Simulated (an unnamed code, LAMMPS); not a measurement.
# Hybrid functionals on amorphous Ge (61 atoms), part 2 of 2

Aim: see how levels and forces of amorphous Ge (61 atoms) change from semilocal to hybrid functionals, and at what cost.

unnamed code; Kohn-Sham DFT, PBE, PAW (set soft_2), plane waves.

The cell: 61 Ge. The quench rate of 5 K/ps is orders of magnitude faster than experiment. The starting topology of bonds comes from the classical model. Only the Γ point is sampled, in a cell whose shortest periodic width is 11 Å.

So far. Step 7 (Functional HSE06, support functions): Forces differ from the reference by 116 meV/Å r.m.s., 45 % of their size; the pressure by -2.5 GPa. It took 6.9 min and 12 cycles; the reference's time can't be set against it, since the two runs asked for unlike analyses. The two runs also began from different starting densities, which bears on cycles and time. Against plane waves with the same functional the forces differ by 0.80 meV/Å r.m.s.

In doubt: the hybrid run may have settled on a false gap or state (step 4), so the values of those runs are not to be relied on; a hybrid run on one k-point (step 4), which bears on gaps, levels and energies.

### Step 10. The reference in detail

With the settings judged, the reference run is read for its physics.

Neighbours are counted within 2.93 Å (Ge-Ge).

Length of the force by element and coordination:

```
element  coordination  atoms  mean length of the force (eV/Å)  spread   least   most
     Ge           all     61                            0.411   0.170  0.0972  0.809
     Ge             4     35                            0.414   0.172   0.126  0.809
     Ge             5     26                            0.408   0.167  0.0972  0.688
```

The mean of these charges, 0.025 e, is only the charge that the projection spills.

Löwdin charges by element and coordination (they lack the spilled electrons, 0.025 e an atom on average):

```
element  coordination  atoms  mean charge (e)  spread    least    most
     Ge           all     61           0.0249  0.0294  -0.0479  0.0918
     Ge             4     35           0.0353  0.0267  -0.0293  0.0918
     Ge             5     26            0.011  0.0269  -0.0479  0.0618
```

States in the cell by windows of 1 eV, zero at the Fermi level; the larger projections on atomic orbitals stand beside the total:

```
from (eV)  to (eV)  total  Ge p  Ge s
      -14      -13    1.8   0.0   1.8
      -13      -12    3.9   1.1   2.8
      -12      -11   15.5   4.7  10.7
      -11      -10   20.0   6.4  13.5
      -10       -9   12.8   4.3   8.4
       -9       -8   16.9   5.6  11.2
       -8       -7   18.9   7.3  11.5
       -7       -6   16.7   7.8   8.8
       -6       -5   12.7   7.8   4.9
       -5       -4   17.2  15.1   2.0
       -4       -3   26.8  24.5   2.1
       -3       -2   26.5  23.2   3.1
       -2       -1   33.3  30.2   2.8
       -1        0   23.0  18.9   3.6
        0        1   20.7  15.5   4.5
        1        2   25.7  18.2   5.9
        2        3   31.7  22.9   5.5
        3        4   31.1  22.9   4.1
        4        5   37.0  26.7   4.0
```

The curve was stored every 0.100 eV, coarse against its broadening of 0.08 eV, so these counts are rough.

Between -25 and -14 eV lie 610 more states.

The levels nearest the highest filled one (over half full), pooled over k-points and spins:

```
level less the highest filled one (eV)  occupation
                                -0.465           2
                                -0.335           2
                                -0.278           2
                                -0.182           2
                               -0.0275        1.99
                                     0        1.96
                                 0.098       0.967
                                 0.112       0.704
                                 0.132       0.385
                                 0.314           0
                                 0.451           0
                                 0.566           0
```

Valence density in the ab plane at fractional z = 0.570, with atoms of Ge within 0.2 Å of it. It is the smooth field of the valence electrons, not physical close to the nuclei.

Ten steps, logarithmic in the rise over the least value, from '0' (0 e/Å³) to '9' (36 e/Å³), each cell a mean:
```
0000000000012575210000112321000
0000000000001121110000147842100
1100000000000000000001148952111
1110000000000000000000123421111
1110000000000000000000001110011
0000000011111000111100000000000
0000000012321111243210000000000
0000000012432112598410000000000
0000000011221112587410000000000
0000000011110001233110000000000
1111000111100000010000000000001
4642111221100000000000000000001
7973111232100000000000000000012
4652111121110000000001121100012
1111000111111000000002575210001
1100000011222100000012798311111
1100000001122111111112465211112
2111122111111112464211111111123
1112476310000013797310000001122
1112698410000012575210000001111
0001355210000011221100000011110
0000111110001111110000000011100
0000000000012464210000000011100
0000000000013798310000001111000
```
Columns run along a (10.9 Å), rows up along b (10.9 Å). Atoms in or near the plane, at fractional coordinates: Ge at (0.75, 0.35), Ge at (0.04, 0.47), Ge at (0.80, 0.90), Ge at (0.56, 0.22), Ge at (0.57, 0.66), Ge at (0.46, 0.01), Ge at (0.18, 0.18).

Electrostatic potential energy in the ab plane at fractional z = 0.570, with atoms of Ge within 0.2 Å of it. With pseudopotentials it is smooth inside the atoms' cores, unlike the true potential.

Ten even steps from '_' (-29 eV) to '@' (12 eV), each cell a mean:
```
@@@@@@@@@@@@@@@@@@@@@@%%==..__..==%%@@@@@@@@%%**----++%%@@@@@@
@@@@@@@@@@@@@@@@@@@@@@@@%%++==++##%%@@@@@@%%**::____..++%%@@@@
%%@@@@@@@@@@@@@@@@@@@@@@@@@@%%@@@@@@%%%%%%%%**..____..++%%@@%%
%%%%%%@@@@@@@@@@@@@@@@@@@@@@@@@@@@@@%%%%@@@@%%==::::==##%%%%%%
%%%%%%@@@@@@@@@@@@@@@@@@@@@@@@@@@@@@@@@@@@@@@@%%####%%@@@@%%%%
@@@@@@@@@@@@@@@@%%######%%@@@@@@%%####%%@@@@@@@@@@@@@@@@@@@@@@
@@@@@@@@@@@@@@@@##==----**%%%%##==::::++%%@@@@@@@@@@@@@@@@@@@@
@@@@@@@@@@@@@@@@##--::::++%%%%++..____..**@@@@@@@@@@@@@@@@@@@@
@@@@@@@@@@@@@@@@%%**==++##%%%%++..____::**@@@@@@@@@@@@@@@@@@@@
@@@@@@@@@@@@@@@@@@%%%%%%%%@@@@##++----++%%@@@@@@@@@@@@@@@@@@@@
******%%@@@@%%%%%%%%@@@@@@@@@@@@%%%%%%@@@@@@@@@@@@@@@@@@@@@@%%
::....==%%%%##++==**%%@@@@@@@@@@@@@@@@@@@@@@@@@@@@@@@@@@@@%%++
______::##%%**----==##@@@@@@@@@@@@@@@@@@@@@@@@@@@@@@@@@@@@##--
..__..==%%%%##++++**%%%%@@@@@@@@@@@@@@@@@@%%**++**##@@@@@@%%++
**++**%%@@@@@@%%%%%%##**##%%@@@@@@@@@@@@%%==..__..==%%@@@@@@%%
%%%%@@@@@@@@@@@@@@##++====##%%@@@@@@@@@@##--______::##%%%%%%%%
**%%@@@@@@@@@@@@@@##++====##%%%%##**##%%##++..__..==##%%##++++
++##%%%%**++++##%%%%######%%%%++..__..==##%%**++**%%%%%%**----
**%%%%++::__..--##@@@@@@@@@@##--______::##@@@@@@@@@@@@%%##++==
%%@@%%==______::**@@@@@@@@@@%%==..__..==##@@@@@@@@@@%%%%%%%%%%
@@@@%%**::....==##@@@@@@@@@@%%##++==++##@@@@@@@@@@%%######%%@@
@@@@@@%%##****%%%%@@@@@@%%##****##%%@@@@@@@@@@@@@@%%##**##%%@@
@@@@@@@@@@@@@@@@@@@@@@%%++::....==%%@@@@@@@@@@@@@@%%%%%%%%@@@@
@@@@@@@@@@@@@@@@@@@@@@##--______::##@@@@@@@@@@@@%%%%%%@@@@@@@@
```
Columns run along a (10.9 Å; values clipped at the 3rd and 97th percentile), rows up along b (10.9 Å). Atoms in or near the plane, at fractional coordinates: Ge at (0.75, 0.35), Ge at (0.04, 0.47), Ge at (0.80, 0.90), Ge at (0.56, 0.22), Ge at (0.57, 0.66), Ge at (0.46, 0.01), Ge at (0.18, 0.18).

Löwdin charges run from -0.05 to +0.09 e, about a mean that is the spilled charge alone. Within 0.4 eV of the Fermi level the largest share is Ge p (81 % of the projected weight).

### Step 11. Distances and neighbours

Bonds and neighbours are counted at the geometry of the runs.

Density 5.68 g/cm³, 21.21 Å³ an atom.

Pair distribution function in bins of 0.1 Å:

```
r (Å)  total
 2.25   0.00
 2.35   0.29
 2.45   4.88
 2.55   4.54
 2.65   1.49
 2.75   0.44
 2.85   0.07
 2.95   0.00
 3.05   0.53
 3.15   0.17
 3.25   0.52
 3.35   0.49
 3.45   0.74
 3.55   0.97
 3.65   0.92
 3.75   1.14
 3.85   1.83
 3.95   1.42
 4.05   1.59
 4.15   1.86
 4.25   1.47
 4.35   1.06
 4.45   0.89
 4.55   1.15
 4.65   0.84
 4.75   0.73
 4.85   1.11
 4.95   0.77
 5.05   0.69
 5.15   0.79
 5.25   0.76
 5.35   0.97
```

Bonds by pair of elements; cutoffs follow the first minimum of g(r), held within bounds set by covalent radii, and pairs that aren't listed don't count as bonded:

```
pair A-B  cutoff (Å)  bonds  mean length (Å)  spread (Å)  shortest (Å)  B about A  A about B
   Ge-Ge        2.93    135             2.53       0.091          2.36       4.43       4.43
```

How many atoms have how many bonded neighbours:

```
element  mean   4   5
     Ge  4.43  35  26
```

Rings of the network by King's shortest-path rule, up to 12 atoms, one path for each pair of neighbours; H, halogens, alkali and alkaline-earth atoms are left out, and the last column divides by all other atoms, bonded or not:

```
ring size (atoms)  rings  per network atom
                3      3             0.049
                4      9             0.148
                5     55             0.902
                6     80              1.31
                7     24             0.393
                8      5             0.082
```

The first maximum of g(r) stands at about 2.5 Å. By these cutoffs 57 % of Ge atoms have 4 bonded neighbours. Rings of 6 atoms are the most common (45 % of those counted); sizes run from 3 to 8.

The surroundings of Ge19, whose charge lies farthest from its element's mean, nearest first, numbered as they follow in the input and with coordinates relative to it.

```
atom      x      y      z  distance (Å)  bonds  Löwdin charge (e)     Fx     Fy  Fz (eV/Å)
Ge19   0.00   0.00   0.00          0.00      5              -0.05  -0.10   0.14      -0.07
Ge43  -0.88  -2.32   0.11          2.48      4               0.05   0.21   0.09       0.60
Ge24  -0.76   0.92  -2.22          2.52      4               0.06   0.41   0.18       0.04
Ge41  -1.53   1.67   1.13          2.53      4               0.03  -0.35  -0.14       0.39
Ge36   2.49  -0.28  -0.69          2.60      5               0.04  -0.09  -0.05       0.39
Ge42   0.65  -0.32   2.50          2.60      4               0.08  -0.09  -0.18       0.05
Ge52   1.14  -1.77  -2.32          3.13      4               0.05   0.23  -0.41      -0.55
 Ge9   2.98   2.03   0.61          3.66      5              -0.02  -0.50  -0.33       0.34
Ge50  -0.69  -2.54   2.61          3.70      5               0.00  -0.07   0.04      -0.35
Ge44   1.33   3.49  -0.59          3.78      4               0.07   0.23  -0.36      -0.30
```

The column of bonds counts only the pairs Ge-Ge within 2.93 Å; other neighbours, such as metal atoms beside each other in a compound, aren't counted, and periodic images can show an atom twice.

### Step 12. Outcome

| Quantity | Value |
| --- | --- |
| free energy per atom | -4294.6450 eV/atom |
| pressure | 6.963 GPa |
| r.m.s. force component | 0.257 eV/Å |
| wall time of the 6 DFT runs | 43 min |

**Reading.** Changes of model move the forces as follows: functional PBEsol (9.0 %), functional LDA (20 %), functional r2SCAN (500 eV) (38 %) and functional HSE06, support functions (45 %). The doubt told above concerns functional HSE06 (45 %).

4 levels are partly filled, by over 2 % (at Γ alone): at this level the cell shows no clear gap. Levels of broken or missing bonds inside a gap of the host would look the same. By these cutoffs 57 % of Ge atoms have 4 bonded neighbours.

What to keep in mind: The geometry was minimised with a classical potential after classical dynamics and isn't relaxed at this level: its force components are 0.26 eV/Å r.m.s. The pressure of 7.0 GPa belongs to a cell and atoms that aren't relaxed at this level.

Measured cost of this study's runs, whether or not they are used above (Ge, 61 atoms), on shared hosts:

| program | run | level | k-mesh | cutoff | hardware | wall time |
| --- | --- | --- | --- | --- | --- | --- |
| unnamed code | SCF and DOS | PBE | 1×1×1 | 420 eV | 4 threads of Arm Neoverse V2 | 30 s |
| unnamed code | SCF and DOS | HSE06 | 1×1×1 | 420 eV | 4 threads of Arm Neoverse V2 | 34 min |
| unnamed code | SCF and DOS | r2SCAN | 1×1×1 | 500 eV | 4 threads of Arm Neoverse V2 | 55 s |
| unnamed code | SCF and DOS | LDA | 1×1×1 | 420 eV | 4 threads of Arm Neoverse V2 | 28 s |
| unnamed code | SCF and DOS | HSE06, medium-accuracy support functions | 1×1×1 | 420 eV | 4 threads of Arm Neoverse V2 | 6.9 min |
| unnamed code | SCF and DOS | PBEsol | 1×1×1 | 420 eV | 4 threads of Arm Neoverse V2 | 29 s |

[Logs are printed without paths, hosts, clocks, repeated set-up lines and the standing remarks that a program may print on its own settings, such as how far it seeks lower states.]

[Hosts, paths, dates, database ids (printed as entryN), source tags and the programs' standing remarks are cut or masked in the printed files.]
